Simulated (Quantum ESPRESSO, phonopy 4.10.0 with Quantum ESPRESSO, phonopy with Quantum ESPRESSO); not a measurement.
# MoS2, 1 layer: phonons by finite displacements, part 2 of 2

How does MoS2, 1 layer vibrate?

Quantum ESPRESSO 7.5; DFT PBEsol+D3, plane waves, GBRV ultrasoft pseudopotentials (first level; the others are named where they enter).

So far. Step 4 (Force constants by phonopy, Quantum ESPRESSO PBEsol+D3 …): The lowest mode on the 3×3×1 mesh, acoustic ones at Γ apart, lies at 130 cm⁻¹.

## Step 7: Force constants by phonopy, Quantum ESPRESSO LDA (own cell)

Level of this step: DFT LDA, scalar-relativistic, plane waves, JTH PAW pseudopotentials (phonopy 4.10.0 with Quantum ESPRESSO).

phonons.py reads:

```python
import numpy as np
import phonopy

ph = phonopy.load('phonopy_disp.yaml', produce_fc=False, is_nac=False)
f = np.load('forces.npy')
ph.forces = f - f.mean(axis=1, keepdims=True)
ph.produce_force_constants()
ph.symmetrize_force_constants()
ph.run_mesh([3, 3, 1], is_gamma_center=True)
for q, w, x in zip(ph.mesh.qpoints, ph.mesh.weights, ph.mesh.frequencies):
    print('q', np.round(q, 4), 'weight', w, 'THz', np.round(x, 3))
ph.run_mesh([15, 15, 1], is_gamma_center=True)
ph.run_thermal_properties(temperatures=[100, 300], cutoff_frequency=0.05)
for t, F, S, C in zip(*ph.thermal_properties.thermal_properties):
    print(f'T {t:.0f} K  F {F:.3f} kJ/mol  S {S:.3f} J/K/mol  Cv {C:.3f} J/K/mol')
```

Started as:

```bash
> python phonons.py
```

What it wrote:

```text
q [0. 0. 0.] weight 1 THz [-0.    -0.     0.     8.697  8.697 11.777 11.777 12.344 14.336]
q [0.3333 0.     0.    ] weight 6 THz [ 3.907  4.187  6.498  9.213 10.19  10.753 11.401 12.351 12.546]
q [0.3333 0.3333 0.    ] weight 2 THz [ 5.42   5.642  7.116  9.869 10.223 10.237 11.514 11.744 12.078]
T 100 K  F 15.624 kJ/mol  S 13.232 J/K/mol  Cv 23.716 J/K/mol
T 300 K  F 7.915 kJ/mol  S 62.165 J/K/mol  Cv 62.178 J/K/mol
```

Numbers from this step:

```
mean frequency                                                     : 298.7 cm⁻¹
highest optical zone-centre mode (no LO-TO term)                   : 478.2 cm⁻¹
lowest optical zone-centre mode                                    : 290.1 cm⁻¹
lowest mode on the q mesh (acoustic ones at the zone centre apart) : 130.3 cm⁻¹
zero-point energy per atom                                         : 55.54 meV
heat capacity at 300 K                                             : 20.76 J/(mol atoms K)
vibrational entropy at 300 K                                       : 20.87 J/(mol atoms K)
```

No LO-TO term; unit eigenvectors of the mass-weighted matrix. The modes at Γ (shares of kinetic energy by element, %):

```
mode  frequency (cm⁻¹)  Mo %  S %
   1               0.0    60   40
   2               0.0    60   40
   3               0.0    60   40
   4             290.1     0  100
   5             290.1     0  100
   6             392.8    40   60
   7             392.8    40   60
   8             411.8     0  100
   9             478.2    40   60
```

Frequencies (cm⁻¹) at each irreducible wavevector; negative means imaginary. Frequencies by wavevector:

```
  q (fractions)  star  mode 1  mode 2  mode 3  mode 4  mode 5  mode 6  mode 7  mode 8  mode 9
          0 0 0     1       0       0       0   290.1   290.1   392.8   392.8   411.8   478.2
     0.3333 0 0     6   130.3   139.7   216.8   307.3   339.9   358.7   380.3     412   418.5
0.3333 0.3333 0     2   180.8   188.2   237.4   329.2     341   341.5   384.1   391.7   402.9
```

Phonopy, no LO-TO term. Phonon branches along the path, in cm⁻¹:

```
  point  branch 1  branch 2  branch 3  branch 4  branch 5  branch 6  branch 7  branch 8  branch 9
      Γ         0         0         0       290       290       393       393       412       478
halfway        94       114       182       301       329       366       385       419       434
      M       162       170       238       314       337       358       375       397       416
halfway       174       180       232       327       335       350       384       391       409
      K       181       188       237       329       341       342       384       392       403
halfway       110       135       195       307       334       360       386       417       422
      Γ         0         0         0       290       290       393       393       412       478
```

The phonon branches as a text plot (rows in cm⁻¹):

```
    468 |******                                           *******
    448 |      ***                                      **
    428 |        *******                            ****
    408 |********     *******************************************
    389 |***************   **************************************
    369 |      ******************                   ******
    349 |             ******************************
    329 |        *****     *****************************
    309 |    **** ***************                 **********
    289 |*********                                      *********
    269 |
    249 |
    229 |               ************************
    209 |           ****                        ****
    189 |         **               *************    **
    169 |                  ************   ********    **
    149 |        *    *****                     ****    **
    130 |      **   ****                          ****
    110 |    **   ****                              ****  **
     90 |      *****                                  ****
     70 |   ***  *                                      ******
     50 |   *****                                         ******
     30 | ***                                               ****
     10 |***                                                  ***
         Γ                   M           K                      Γ
```

The phonon density of states has structure finer than the step of the table below, so its rows give means over 20 cm⁻¹, whole bins alone (the curve runs from -10 to 502 cm⁻¹). Peaks (cm⁻¹: height): Mo 167.3: 0.0215, 231.8: 0.0213, 386.5: 0.0370, 415.5: 0.0203; S 167.3: 0.0145, 231.8: 0.0123, 338.1: 0.0732, 354.3: 0.0453, 386.5: 0.0508, 415.5: 0.0619.

Phonopy on the run's constants, 21x21x1 mesh, Gaussian sigma 3.7 cm-1. Phonon density of states against wavenumber; means over each step; values in 1/cm⁻¹/cell:

```
wavenumber (cm⁻¹)       Mo        S
                0   2.8e-4   1.9e-4
               20  0.00131   9.0e-4
               40  0.00245  0.00173
               60  0.00304  0.00221
               80  0.00406  0.00300
              100  0.00535  0.00397
              120  0.00658  0.00491
              140  0.00982  0.00715
              160   0.0176   0.0122
              180   0.0164  0.00901
              200  0.00479  0.00229
              220   0.0111  0.00604
              240  0.00872  0.00488
              260   1.9e-6   8.3e-7
              280   9.5e-7  0.00178
              300   8.7e-5   0.0241
              320   3.2e-4   0.0333
              340   4.6e-4   0.0500
              360  0.00194   0.0299
              380   0.0218   0.0323
              400   0.0165   0.0280
              420   0.0122   0.0346
              440  0.00247  0.00354
              460  0.00197  0.00289
              480   7.3e-4  0.00109
```

Harmonic thermodynamic functions per atom, summed by phonopy over a mesh off the zone centre; melting is ignored. Thermodynamic functions:

```
T (K)  F_vib (meV/atom)  S (J/mol-atom/K)  C_V (J/mol-atom/K)
    0             55.54                 0                   0
   50             55.32             1.228               2.428
  100              53.9             4.519               7.942
  200             44.77             13.16               16.95
  300                27             20.87               20.76
  400              2.02              27.1               22.44
  500             -28.8             32.21               23.29
  600            -64.47             36.51               23.78
  700            -104.3              40.2               24.08
  800            -147.6             43.42               24.28
  900            -194.2             46.29               24.41
 1000            -243.5             48.87               24.51
```

The highest optical mode at Γ goes from 476.1 cm⁻¹ in the first level to 478.2 cm⁻¹, in a cell 0.5 % smaller, which alone would push it that way.

## Step 8: The two compared: Quantum ESPRESSO PBEsol+D3 GBRV ultrasoft 40 (own cell) and Quantum ESPRESSO LDA JTH PAW 40 (own cell)

Modes are matched by rank at each shared wavevector, so modes of unlike symmetry can be paired where their order differs.

Worked out from the results:

```
root-mean-square difference             : 2.75 cm⁻¹
largest difference                      : 5.06 cm⁻¹
root-mean-square difference on the path : 2.6 cm⁻¹
largest difference on the path          : 5.1 cm⁻¹
```

The 12 of 24 modes that differ most. Frequencies side by side:

```
q (reciprocal lattice)  mode  Quantum ESPRESSO PBEsol+D3 GBRV ultrasoft 40 (own cell) (cm⁻¹)  Quantum ESPRESSO LDA JTH PAW 40 (own cell) (cm⁻¹)
                 0 0 0     6                                                           389.8                                              392.8
                 0 0 0     7                                                           389.8                                              392.8
                 0 0 0     8                                                           407.7                                              411.8
            0.3333 0 0     6                                                           355.5                                              358.7
            0.3333 0 0     7                                                           376.9                                              380.3
            0.3333 0 0     8                                                           408.8                                                412
            0.3333 0 0     9                                                           414.5                                              418.5
       0.3333 0.3333 0     4                                                           325.8                                              329.2
       0.3333 0.3333 0     6                                                           339.3                                              341.5
       0.3333 0.3333 0     7                                                           380.5                                              384.1
       0.3333 0.3333 0     8                                                           388.8                                              391.7
       0.3333 0.3333 0     9                                                           397.8                                              402.9
```

Lines: Quantum ESPRESSO PBEsol+D3 GBRV ultrasoft 40 (own cell). The phonon branches at the labelled points (cm⁻¹):

```
  point  branch 1  branch 2  branch 3  branch 4  branch 5  branch 6  branch 7  branch 8  branch 9
      Γ         0         0         0       288       288       390       390       408       476
halfway        93       114       181       299       327       362       382       416       431
      M       164       171       236       312       334       356       371       394       411
halfway       175       180       230       324       332       347       381       388       404
      K       182       188       235       326       339       339       380       389       398
halfway       110       134       195       305       332       356       383       413       420
      Γ         0         0         0       288       288       390       390       408       476
```

The same for Quantum ESPRESSO LDA JTH PAW 40 (own cell):

```
point  branch 1  branch 2  branch 3  branch 4  branch 5  branch 6  branch 7  branch 8  branch 9
    Γ         0         0         0       290       290       393       393       412       478
    M       162       170       238       314       337       358       375       397       416
    K       181       188       237       329       341       342       384       392       403
    Γ         0         0         0       290       290       393       393       412       478
```

The first set of phonon branches as a text plot (rows in cm⁻¹):

```
    468 |******                                           *******
    448 |      ***                                      **
    428 |         ****                              ****
    408 |*******************************  ***********************
    389 |*************   ****************************************
    369 |      *****  ************                    ******
    349 |           **********************************
    329 |         ****** *******************************
    309 |    *****  **************              ************
    289 |***********                                    *********
    269 |
    249 |
    229 |               ************************
    209 |           ****                        ****
    189 |         **               *************    **
    169 |                  ************     ******    **
    149 |        *    *****                     ****    **
    130 |      **   ****                          ****
    110 |    **   ****                              ****  **
     90 |        ***                                  ****
     70 |   ******                                      ******
     50 |   *  **                                         ****
     30 | *****                                             ****
     10 |***                                                  ***
         Γ                   M           K                      Γ
```

Differences on the mesh leave out the acoustic modes at Γ and count each listed wavevector once.

The largest difference on the solved modes is 5.1 cm⁻¹, 1.1 % of the first level's highest frequency, between 398 and 403 cm⁻¹ as paired by rank.

## Step 9: The ladder

Results and cost are set side by side.

No LO-TO term in any row. Ladder, by row:

```
                                                  level  volume (Å³/atom)  highest (cm⁻¹)  mean (cm⁻¹)  softest on the mesh (cm⁻¹)  zero-point energy (eV/cell)  CPU time (s)  supercell
Quantum ESPRESSO PBEsol+D3 GBRV ultrasoft 40 (own cell)             51.22           476.1        296.5                       130.2                       0.1654         10175      3x3x1
             Quantum ESPRESSO LDA JTH PAW 40 (own cell)             50.99           478.2        298.7                       130.3                       0.1666          8715      3x3x1
```

The highest mode spans 476.1 to 478.2 cm⁻¹ over the rows.

## Step 10: Outcome

```
space group after relaxation                                                     : P-6m2
highest optical zone-centre mode (no LO-TO term) (first level)                   : 476.1 cm⁻¹
lowest mode on the q mesh (acoustic ones at the zone centre apart) (first level) : 130.2 cm⁻¹
zero-point energy per atom (first level)                                         : 55.1 meV
heat capacity at 300 K (first level)                                             : 20.8 J/(mol atoms K)
highest frequency, Quantum ESPRESSO PBEsol+D3 GBRV ultrasoft 40 (own cell)       : 476.1 cm⁻¹
highest frequency, Quantum ESPRESSO LDA JTH PAW 40 (own cell)                    : 478.2 cm⁻¹
```

What this shows: Each in its own relaxed cell, Quantum ESPRESSO LDA JTH PAW 40 misses Quantum ESPRESSO PBEsol+D3 GBRV ultrasoft 40 by 0.58 % of its highest frequency (root mean square). With Quantum ESPRESSO PBEsol+D3, MoS2 is stable on the wavevectors solved, and its spectrum reaches 476 cm⁻¹. Where modes are paired by rank, a crossing of modes can hide larger changes than these shares show. These are harmonic frequencies at zero temperature: anharmonic shifts and linewidths and thermal expansion are left out. The sheet is repeated along c with vacuum between and no cut of the Coulomb interaction; the bending branch near Γ is rough. The cell holds a single layer. Volumes include the vacuum, so their changes are changes of area.

Measured cost of this study's runs, whether or not they are used above (Quantum ESPRESSO, MoS2), all on 4 threads of Arm Neoverse V1, shared host:

| run | level | atoms | k-mesh | supercell | wall time |
| --- | --- | --- | --- | --- | --- |
| relax cell and atoms | PBEsol+D3 | 3 | 9×9×1 | – | 2 min |
| forces on displaced supercells | PBEsol+D3 | 3 in the unit cell | 3×3×1 | 3×3×1 | 40 min |
| forces on displaced supercells | LDA | 3 in the unit cell | 3×3×1 | 3×3×1 | 35 min |

[Host names and launcher messages were left out of these logs when they were recorded.]

[Logs are printed without paths, hosts, clocks, repeated set-up lines and the standing remarks that a program may print on its own settings, such as how far it seeks lower states.]

[Hosts, paths, dates, database ids (printed as entryN), source tags and the programs' standing remarks are cut or masked in the printed files.]
